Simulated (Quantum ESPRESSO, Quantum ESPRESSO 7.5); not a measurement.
# VN(001), 4 layers against a metal electrode: a series in the charge of the slab

What law, if any, do the results for VN(001), 4 layers against a metal electrode follow against the charge of the slab?

Method: plane-wave DFT, PBE, GBRV ultrasoft pseudopotentials, in Quantum ESPRESSO 7.5.

**1. Starting point**

The structure is cubic, space group Fm-3m (No. 225). Conventional cell: a = 4.120 Å, b = 4.120 Å, c = 4.120 Å, α = 90.00°, β = 90.00°, γ = 90.00°. V has 6 N at 2.06 Å nearest. Nearest to N lie 6 V at 2.06 Å. Farther neighbours and most contacts between anions are not listed.

Set-up: The slab is relaxed neutral, then held. ESM with bc3: vacuum below and a metal electrode about 6 Å above the top atoms. Cold smearing of 0.02 Ry. Charges are set per cell from the starting area. The slabs take the lattice constants of the bulk relaxed by the same program.

Members 2, 3, 4.5, 6, 7 and 8 took the same steps and show in the table alone.

This run has no spin polarisation, although V can carry a moment. A spin-polarised state was not tried and may lie lower.

**2. Relaxing cell and ions of the reference**

The bulk crystal is relaxed in cell and atoms; the members are built on its lattice constants.

File ref.vc.in:

```
&control
  prefix = 'ref.vc'
  outdir = './out'
  pseudo_dir = './pseudo'
  nstep = 40
  forc_conv_thr = 0.0003
  calculation = 'vc-relax'
/
&system
  ibrav = 0
  nat = 4
  ntyp = 2
  ecutwfc = 50
  ecutrho = 250
  occupations = 'smearing'
  smearing = 'mv'
  degauss = 0.02
/
&electrons
  conv_thr = 1e-09
  mixing_beta = 0.4
  electron_maxstep = 120
/
&ions
/
&cell
  press_conv_thr = 0.3
/
ATOMIC_SPECIES
  V   50.9415  v_pbe_v1.4.uspp.F.UPF
  N   14.0070  n_pbe_v1.2.uspp.F.UPF
CELL_PARAMETERS angstrom
  2.91327993848858 0.00000000000000 0.00000000000000
  0.00000000000000 2.91327993848858 0.00000000000000
  0.00000000000000 0.00000000000000 4.12000000000000
ATOMIC_POSITIONS crystal
  V   0.000000000000 0.000000000000 0.000000000000
  N   0.500000000000 0.500000000000 0.000000000000
  V   0.500000000000 0.500000000000 0.500000000000
  N   0.000000000000 0.000000000000 0.500000000000
K_POINTS automatic
  14 14 10 0 0 0
```

Launch:

```bash
OMP_NUM_THREADS=1 mpirun -n 4 pw.x -nk 4 -in ref.vc.in > ref.vc.out
```

The log of the run:

```text
Program PWSCF v.7.5 starts
[citation notice left out]

     Parallel version (MPI & OpenMP), running on       4 processor cores
     Number of MPI processes:                 4
     Threads/MPI process:                     1

     MPI processes distributed on     1 nodes
[...]
Current dimensions of program PWSCF are:
     Max number of different atomic species (ntypx) = 10
     Max number of k-points (npk) =  40000
     Max angular momentum in pseudopotentials (lmaxx) =  4
     Found identity + ( -0.5000 -0.5000 -0.5000) symmetry
     This is a supercell, fractional translations are disabled
     Message from routine setup:
     using ibrav=0 with symmetry is DISCOURAGED, use correct ibrav instead

     K-points division:     npool     =       4
     Subspace diagonalization in iterative solution of the eigenvalue problem:
     a serial algorithm will be used

     G-vector sticks info
     --------------------
     sticks:   dense  smooth     PW     G-vecs:    dense   smooth      PW
     Sum         593     489    145                15679    11331    1963

     Using Slab Decomposition

     bravais-lattice index     =            0
     lattice parameter (alat)  =       5.5053  a.u.
     unit-cell volume          =     235.9708 (a.u.)^3
     number of atoms/cell      =            4
     number of atomic types    =            2
     number of electrons       =        36.00
     number of Kohn-Sham states=           22
     kinetic-energy cutoff     =      50.0000  Ry
     charge density cutoff     =     250.0000  Ry
     scf convergence threshold =      1.0E-09
     mixing beta               =       0.4000
     number of iterations used =            8  plain     mixing
     energy convergence thresh.=      1.0E-04
     force convergence thresh. =      3.0E-04
     press convergence thresh. =      3.0E-01
     Exchange-correlation= SLA  PW   PBE  PBE
                           (   1   4   3   4   0   0   0)
     nstep                     =           40

     celldm(1)=   5.505301  celldm(2)=   0.000000  celldm(3)=   0.000000
     celldm(4)=   0.000000  celldm(5)=   0.000000  celldm(6)=   0.000000

     crystal axes: (cart. coord. in units of alat)
               a(1) = (   1.000000   0.000000   0.000000 )
               a(2) = (   0.000000   1.000000   0.000000 )
               a(3) = (   0.000000   0.000000   1.414214 )

     reciprocal axes: (cart. coord. in units 2 pi/alat)
               b(1) = (  1.000000  0.000000  0.000000 )
               b(2) = (  0.000000  1.000000  0.000000 )
               b(3) = (  0.000000  0.000000  0.707107 )

     PseudoPot. # 1 for V  read from file:
     ./pseudo/v_pbe_v1.4.uspp.F.UPF
     Pseudo is Ultrasoft + core correction, Zval = 13.0
     Generated by new atomic code, or converted to UPF format
     Using radial grid of  853 points,  6 beta functions with:
                l(1) =   0
                l(2) =   0
                l(3) =   1
                l(4) =   1
                l(5) =   2
                l(6) =   2
     Q(r) pseudized with  8 coefficients,  rinner =    1.100   1.100   1.100
                                                       1.100   1.100

     PseudoPot. # 2 for N  read from file:
     ./pseudo/n_pbe_v1.2.uspp.F.UPF
     Pseudo is Ultrasoft + core correction, Zval =  5.0
     Generated by new atomic code, or converted to UPF format
     Using radial grid of  729 points,  4 beta functions with:
                l(1) =   0
                l(2) =   0
                l(3) =   1
                l(4) =   1
     Q(r) pseudized with  8 coefficients,  rinner =    0.900   0.900   0.900

     atomic species   valence    mass     pseudopotential
     V                13.00    50.94150     V ( 1.00)
     N                 5.00    14.00700     N ( 1.00)

     16 Sym. Ops., with inversion, found

   Cartesian axes

     site n.     atom                  positions (alat units)
         1        V      tau(   1) = (   0.0000000   0.0000000   0.0000000  )
         2        N      tau(   2) = (   0.5000000   0.5000000   0.0000000  )
         3        V      tau(   3) = (   0.5000000   0.5000000   0.7071068  )
         4        N      tau(   4) = (   0.0000000   0.0000000   0.7071068  )

     number of k points=   216  Marzari-Vanderbilt smearing, width (Ry)=  0.0200

     Number of k-points >= 100: set verbosity='high' to print them.

     Dense  grid:    15679 G-vectors     FFT dimensions: (  27,  27,  40)

     Smooth grid:    11331 G-vectors     FFT dimensions: (  25,  25,  36)

     Estimated max dynamical RAM per process >      53.29 MB

     Estimated total dynamical RAM >     201.67 MB

     Check: negative core charge=   -0.000007

     Initial potential from superposition of free atoms

     starting charge      35.9975, renormalised to      36.0000

     negative rho (up, down):  1.772E-03 0.000E+00
     Starting wfcs are   28 randomized atomic wfcs

     total cpu time spent up to now is        1.5 secs

     per-process dynamical memory:    46.4 Mb

     Self-consistent Calculation

     iteration #  1     ecut=    50.00 Ry     beta= 0.40
     Davidson diagonalization with overlap
     ethr =  1.00E-02,  avg # of iterations =  2.0

     negative rho (up, down):  2.184E-03 0.000E+00

     total cpu time spent up to now is        3.4 secs

     total energy              =    -330.21136259 Ry
     estimated scf accuracy    <       1.42564291 Ry

     iteration #  2     ecut=    50.00 Ry     beta= 0.40
[...]
negative rho (up, down):  2.008E-03 0.000E+00

[...]
total energy              =    -330.48177335 Ry
     estimated scf accuracy    <       1.35978197 Ry

     iteration #  3     ecut=    50.00 Ry     beta= 0.40
[...]
negative rho (up, down):  2.069E-03 0.000E+00

[...]
total energy              =    -330.71601693 Ry
     estimated scf accuracy    <       0.00881594 Ry

     iteration #  4     ecut=    50.00 Ry     beta= 0.40
[...]
negative rho (up, down):  2.179E-03 0.000E+00

[...]
total energy              =    -330.71750211 Ry
     estimated scf accuracy    <       0.01428507 Ry

     iteration #  5     ecut=    50.00 Ry     beta= 0.40
[...]
negative rho (up, down):  2.203E-03 0.000E+00

[...]
total energy              =    -330.72335397 Ry
     estimated scf accuracy    <       0.05191432 Ry

     iteration #  6     ecut=    50.00 Ry     beta= 0.40
[...]
0.00000000   0.00000000  -0.00000143            0.00        0.00       -0.21

     Energy error            =      9.1E-06 Ry
     Gradient error          =      0.0E+00 Ry/Bohr
     Cell gradient error     =      2.1E-01 kbar

     bfgs converged in   3 scf cycles and   2 bfgs steps
     (criteria: energy <  1.0E-04 Ry, force <  3.0E-04 Ry/Bohr, cell <  3.0E-01 kbar)

     End of BFGS Geometry Optimization

     Final enthalpy           =    -330.7220315763 Ry

     File ./out/ref.vc.bfgs deleted, as requested
Begin final coordinates
     new unit-cell volume =    235.23416 a.u.^3 (    34.85811 Ang^3 )
     density =      6.18792 g/cm^3

CELL_PARAMETERS (angstrom)
   2.910699736   0.000000000   0.000000000
   0.000000000   2.910699736   0.000000000
   0.000000000   0.000000000   4.114423262

ATOMIC_POSITIONS (crystal)
V                0.0000000000        0.0000000000        0.0000000000
N                0.5000000000        0.5000000000        0.0000000000
V                0.5000000000        0.5000000000        0.5000000000
N                0.0000000000        0.0000000000        0.5000000000
End final coordinates

[...]
Final scf calculation at the relaxed structure.
     The G-vectors are recalculated for the final unit cell
     Results may differ from those at the preceding step.

     G-vector sticks info
     --------------------
     sticks:   dense  smooth     PW     G-vecs:    dense   smooth      PW
     Sum         593     489    145                15679    11259    1963

     Using Slab Decomposition

     bravais-lattice index     =            0
     lattice parameter (alat)  =       5.5053  a.u.
     unit-cell volume          =     235.2342 (a.u.)^3
     number of atoms/cell      =            4
     number of atomic types    =            2
     number of electrons       =        36.00
     number of Kohn-Sham states=           22
     kinetic-energy cutoff     =      50.0000  Ry
     charge density cutoff     =     250.0000  Ry
     scf convergence threshold =      1.0E-11
     mixing beta               =       0.4000
     number of iterations used =            8  plain     mixing
     press convergence thresh. =      3.0E-01
     Exchange-correlation= SLA  PW   PBE  PBE
                           (   1   4   3   4   0   0   0)

     celldm(1)=   5.505301  celldm(2)=   0.000000  celldm(3)=   0.000000
     celldm(4)=   0.000000  celldm(5)=   0.000000  celldm(6)=   0.000000

     crystal axes: (cart. coord. in units of alat)
               a(1) = (   0.999114   0.000000   0.000000 )
               a(2) = (   0.000000   0.999114   0.000000 )
               a(3) = (   0.000000   0.000000   1.412299 )

     reciprocal axes: (cart. coord. in units 2 pi/alat)
               b(1) = (  1.000886  0.000000  0.000000 )
               b(2) = (  0.000000  1.000886  0.000000 )
               b(3) = (  0.000000  0.000000  0.708065 )

     PseudoPot. # 1 for V  read from file:
     ./pseudo/v_pbe_v1.4.uspp.F.UPF
     Pseudo is Ultrasoft + core correction, Zval = 13.0
     Generated by new atomic code, or converted to UPF format
     Using radial grid of  853 points,  6 beta functions with:
                l(1) =   0
                l(2) =   0
                l(3) =   1
                l(4) =   1
                l(5) =   2
                l(6) =   2
     Q(r) pseudized with  8 coefficients,  rinner =    1.100   1.100   1.100
                                                       1.100   1.100

     PseudoPot. # 2 for N  read from file:
     ./pseudo/n_pbe_v1.2.uspp.F.UPF
     Pseudo is Ultrasoft + core correction, Zval =  5.0
     Generated by new atomic code, or converted to UPF format
     Using radial grid of  729 points,  4 beta functions with:
                l(1) =   0
                l(2) =   0
                l(3) =   1
                l(4) =   1
     Q(r) pseudized with  8 coefficients,  rinner =    0.900   0.900   0.900

     atomic species   valence    mass     pseudopotential
     V                13.00    50.94150     V ( 1.00)
     N                 5.00    14.00700     N ( 1.00)

     16 Sym. Ops., with inversion, found

   Cartesian axes

     site n.     atom                  positions (alat units)
         1        V      tau(   1) = (   0.0000000   0.0000000   0.0000000  )
         2        N      tau(   2) = (   0.4995572   0.4995572   0.0000000  )
         3        V      tau(   3) = (   0.4995572   0.4995572   0.7061497  )
         4        N      tau(   4) = (   0.0000000   0.0000000   0.7061497  )

     number of k points=   216  Marzari-Vanderbilt smearing, width (Ry)=  0.0200

     Number of k-points >= 100: set verbosity='high' to print them.

     Dense  grid:    15679 G-vectors     FFT dimensions: (  27,  27,  40)

     Smooth grid:    11259 G-vectors     FFT dimensions: (  25,  25,  36)

     Estimated max dynamical RAM per process >      53.43 MB

     Estimated total dynamical RAM >     202.24 MB

     Check: negative core charge=   -0.000007

     Initial potential from superposition of free atoms

     starting charge      35.9975, renormalised to      36.0000

     negative rho (up, down):  1.766E-03 0.000E+00
     Starting wfcs are   28 randomized atomic wfcs

     total cpu time spent up to now is       75.3 secs

     per-process dynamical memory:    46.2 Mb

     Self-consistent Calculation

     iteration #  1     ecut=    50.00 Ry     beta= 0.40
     Davidson diagonalization with overlap
     c_bands:  1 eigenvalues not converged
     c_bands:  1 eigenvalues not converged
     c_bands:  1 eigenvalues not converged
     ethr =  1.00E-06,  avg # of iterations = 12.6

     negative rho (up, down):  2.189E-03 0.000E+00

     total cpu time spent up to now is       81.1 secs

     total energy              =    -330.20903379 Ry
     estimated scf accuracy    <       1.43372369 Ry

[...]
iteration # 18     ecut=    50.00 Ry     beta= 0.40
[...]
negative rho (up, down):  2.175E-03 0.000E+00

[...]
End of self-consistent calculation

     Number of k-points >= 100: set verbosity='high' to print the bands.

     the Fermi energy is    18.6117 ev

!    total energy              =    -330.72202320 Ry
     estimated scf accuracy    <          2.7E-12 Ry
     smearing contrib. (-TS)   =      -0.00118496 Ry
     internal energy E=F+TS    =    -330.72083824 Ry

     The total energy is F=E-TS. E is the sum of the following terms:
     one-electron contribution =     -75.29498790 Ry
     hartree contribution      =      59.97654942 Ry
     xc contribution           =     -50.24771083 Ry
     ewald contribution        =    -265.15468892 Ry

     convergence has been achieved in  18 iterations

     negative rho (up, down):  2.175E-03 0.000E+00

     Forces acting on atoms (cartesian axes, Ry/au):

     atom    1 type  1   force =     0.00000000    0.00000000    0.00000000
     atom    2 type  2   force =     0.00000000    0.00000000    0.00000000
     atom    3 type  1   force =     0.00000000    0.00000000    0.00000000
     atom    4 type  2   force =     0.00000000    0.00000000    0.00000000

     Total force =     0.000000     Total SCF correction =     0.000000

     Computing stress (Cartesian axis) and pressure

     negative rho (up, down):  2.175E-03 0.000E+00
          total   stress  (Ry/bohr**3)                   (kbar)     P=       -0.04
   0.00000030   0.00000000   0.00000000            0.04        0.00        0.00
   0.00000000   0.00000030   0.00000000            0.00        0.04        0.00
   0.00000000   0.00000000  -0.00000145            0.00        0.00       -0.21

[...]
=------------------------------------------------------------------------------=
   JOB DONE.
=------------------------------------------------------------------------------=
```

The job ended after 2 min (4 MPI ranks of Arm Neoverse V1, shared host; peak memory 0.35 GiB; 7.8 min of CPU time).

Step by step:

```
step  energy less that of the first step (eV)  largest force (eV/Å)  volume (Å³)
   1                                   0.0000                0.0000        34.97
   2                                  -0.0002                0.0000        34.79
   3                                  -0.0003                0.0000        34.86
   4                                  -0.0002                0.0000        34.86
```

```
     cell as run  before  after  change
           a (Å)   2.913  2.911  -0.1 %
           b (Å)   2.913  2.911  -0.1 %
           c (Å)   4.120  4.114  -0.1 %
volume (Å³/atom)    8.74   8.71  -0.3 %
```

Final coordinates:

```cif
data_structure
_symmetry_space_group_name_H-M 'P 1'
_symmetry_Int_Tables_number 1
_cell_length_a 2.9107
_cell_length_b 2.9107
_cell_length_c 4.1144
_cell_angle_alpha 90.000
_cell_angle_beta 90.000
_cell_angle_gamma 90.000
_cell_volume 34.86
loop_
_atom_site_label
_atom_site_type_symbol
_atom_site_fract_x
_atom_site_fract_y
_atom_site_fract_z
_atom_site_occupancy
V1 V 0.00000 0.00000 0.00000 1
N2 N 0.50000 0.50000 0.00000 1
V3 V 0.50000 0.50000 0.50000 1
N4 N 0.00000 0.00000 0.50000 1
```

 The last row is no step: it is a fresh SCF in the final cell with a new plane-wave basis, +0 meV from the row before.

Numbers from this step:

```
free energy  : -4499.7024 eV
Fermi energy : 18.61 eV
```

(Continued in part 2 of 4.)

[Logs are printed without paths, hosts, clocks, repeated set-up lines and the standing remarks that a program may print on its own settings, such as how far it seeks lower states.]

[Hosts, paths, dates, database ids (printed as entryN), source tags and the programs' standing remarks are cut or masked in the printed files.]

[Maps of the electrostatic potential energy from the unnamed code leave out the sawtooth potential of an applied field or a dipole correction, so their vacuum need not be flat; planar profiles and work functions include it.]
